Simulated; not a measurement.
# Elastic response of random alloy of the zinc-blende GaP-GaAs line, x = 0.625 (64 atoms): runs compared

Aim: relax random alloy of the zinc-blende GaP-GaAs line, x = 0.625 (64 atoms), then change its volume and shape to read moduli from the stress.

Computed with an electronic-structure code: Kohn-Sham DFT, PBE, PAW (set soft_2), plane waves.

## (1) The cell as built

The cell holds 64 atoms: 32 Ga, 12 P and 20 As. Cell: a = 11.320 Å, b = 11.320 Å, c = 11.320 Å, α = 90.0°, β = 90.0°, γ = 90.0°. It derives from GaP and GaAs. Zinc-blende GaP-GaAs: 64 atoms, 20 of 32 P sites given to As at random, cell and internal coordinates interpolated linearly between the end members (Vegard's rule); not relaxed, displaced by a Gaussian of 0.02 Å. Lattice constants are starting values near those of PBE.

Limits known from the start: Only the Γ point is sampled.

## (2) The reference run

The reference is a single point at the end of the relaxation.

Every strained cell starts from the geometry of this run, and its atoms are relaxed with the cell held.

Its input, with most atom lines left out:

```yaml
crystal:
  lattice:
    - [11.3183, 0.00162, -0.00128]
    - [0.00162, 11.31651, 0.00192]
    - [-0.00128, 0.00192, 11.31826]
  atoms:
    - { symbol: Ga, position: [0.99669, 0.00259, 0.00382] }
    - { symbol: P, position: [0.12295, 0.12368, 0.12393] }
    - { symbol: Ga, position: [0.00281, 0.24675, 0.24608] }
    - { symbol: As, position: [0.12392, 0.37632, 0.37282] }
    - { symbol: Ga, position: [0.24314, 0.99998, 0.24897] }
    - { symbol: As, position: [0.37509, 0.12216, 0.37383] }
    - { symbol: Ga, position: [0.24295, 0.24883, 0.00017] }
    [... atom lines 8 to 64 left out ...]
kpoints:
  mp_grid: { grid: [1, 1, 1] }
hamiltonian:
  xc: pbe
scf:
  occupations: { method: fixed }
output:
  forces: true
  stress: true
  populations: true
  dos:
    method: { smearing: { sigma: 0.08 } }
    de: 0.1
    projected: { site_lists: { As: [As], Ga: [Ga], P: [P] } }
  eigenvalues: true
  write_density: true
  write_potential: true
  volumetric_format: npy
```

```
free energy per atom   : -3551.0278 eV/atom
r.m.s. force component : 0.00483 eV/Å
pressure               : -0.02023 GPa
```

Filled and empty levels are parted by 0.611 eV at Γ alone; the mesh holds the band edges only if they fold onto it, so the gap at this level can be narrower or closed, while semilocal functionals tend to narrow gaps against experiment.

## (3) The runs

Each row is one run, on 4 threads of Arm Neoverse V1, shared host. The free energy is the program's total, comparable only between runs with the same functional, potentials and atoms.

| run | atoms | outcome | ionic steps, all passes | free energy (eV) | time | host memory (GiB) |
| --- | --- | --- | --- | --- | --- | --- |
| Single point at the start | 64 | converged | - | -227264.843 | 23 s | 2.0 |
| Cell and atoms relaxed | 64 | converged | 4 | -227265.779 | 71 s | 2.1 |
| Single point at the relaxed geometry | 64 | converged | - | -227265.779 | 38 s | 2.1 |
| Volume -3 % | 64 | converged | 2 | -227265.490 | 44 s | 2.0 |
| Volume +3 % | 64 | converged | 2 | -227265.508 | 44 s | 2.1 |
| Volume -6 % | 64 | converged | 2 | -227264.541 | 45 s | 2.0 |
| Volume +6 % | 64 | converged | 2 | -227264.769 | 45 s | 2.2 |
| Volume -10 % | 64 | converged | 2 | -227262.039 | 46 s | 1.9 |
| Stretched by 1 % along x | 64 | converged | 2 | -227265.725 | 47 s | 2.1 |
| Compressed by 1 % along x | 64 | converged | 2 | -227265.730 | 43 s | 2.1 |
| Sheared by 2 % in xy | 64 | converged | 3 | -227265.674 | 70 s | 2.1 |

In some runs the program notes that the SCF threshold is loose for the stress.

## (4) Pressure against volume

Atoms are relaxed at each volume, in the scaled cell.

| volume change (%) | volume (Å³/atom) | energy change (meV/atom) | pressure (GPa) | largest move on relaxing (Å) | bonds | gap (eV) |
| --- | --- | --- | --- | --- | --- | --- |
| -10 | 20.386 | 58.43 | 9.13 | 0.01 | 128 | 1.27 |
| -6 | 21.292 | 19.34 | 4.85 | 0.00 | 128 | 1.08 |
| -3 | 21.972 | 4.51 | 2.21 | 0.00 | 128 | 0.843 |
| +0 | 22.651 | 0.00 | -0.02 | - | 128 | 0.611 |
| +3 | 23.331 | 4.23 | -1.91 | 0.00 | 128 | 0.390 |
| +6 | 24.010 | 15.78 | -3.50 | 0.00 | 128 | 0.179 |

## (5) Uniaxial strain and shear

Stress (GPa, compression positive) less that of the relaxed cell, atoms relaxed:

| strain | xx | yy | zz | xy | energy change (meV/atom) |
| --- | --- | --- | --- | --- | --- |
| stretched by 1 % along x | -1.112 | -0.444 | -0.444 | 0.000 | 0.83 |
| compressed by 1 % along x | 1.137 | 0.484 | 0.483 | 0.000 | 0.76 |
| sheared by 2 % in xy | 0.034 | 0.034 | 0.004 | -1.129 | 1.64 |

## (6) Outcome

The bulk modulus, from the slope of pressure against ln V over the three points nearest the relaxed volume, is 68.7 GPa; a quadratic over all points gives a pressure derivative of about 4.9. The gap goes from 1.27 eV at the smallest volume to 0.179 eV at the largest, -6.9 eV per unit of ln V by a straight line, on the run's k-points. In the Cartesian axes of the cell, finite differences give C11 = 112, C12 = 46.4, C13 = 46.4 and C66 = 56.5 GPa (the shear of 2 % is the engineering strain, εxy = 0.01). The mean of C11, C12 and C13, which equals the bulk modulus in a cubic or isotropic solid, is 68.4 GPa: it agrees with the bulk modulus within 10 %.

Caveats: Strains are finite and relaxations stop at the force tolerance of the input, which can leave moduli too stiff; they are those of a static cell at zero temperature. Volumes are changed with the cell's shape held, so in an anisotropic solid the modulus lies over the one under free hydrostatic load. The program notes that the SCF threshold of the relaxations is loose for the stress. The host structure and its lattice constant were typed by rule, without a check against the phase diagram.

The DFT runs together took 8.6 min of wall time.

[Logs are printed without paths, hosts, clocks, repeated set-up lines and the standing remarks that a program may print on its own settings, such as how far it seeks lower states.]

[Hosts, paths, dates, database ids (printed as entryN), source tags and the programs' standing remarks are cut or masked in the printed files.]
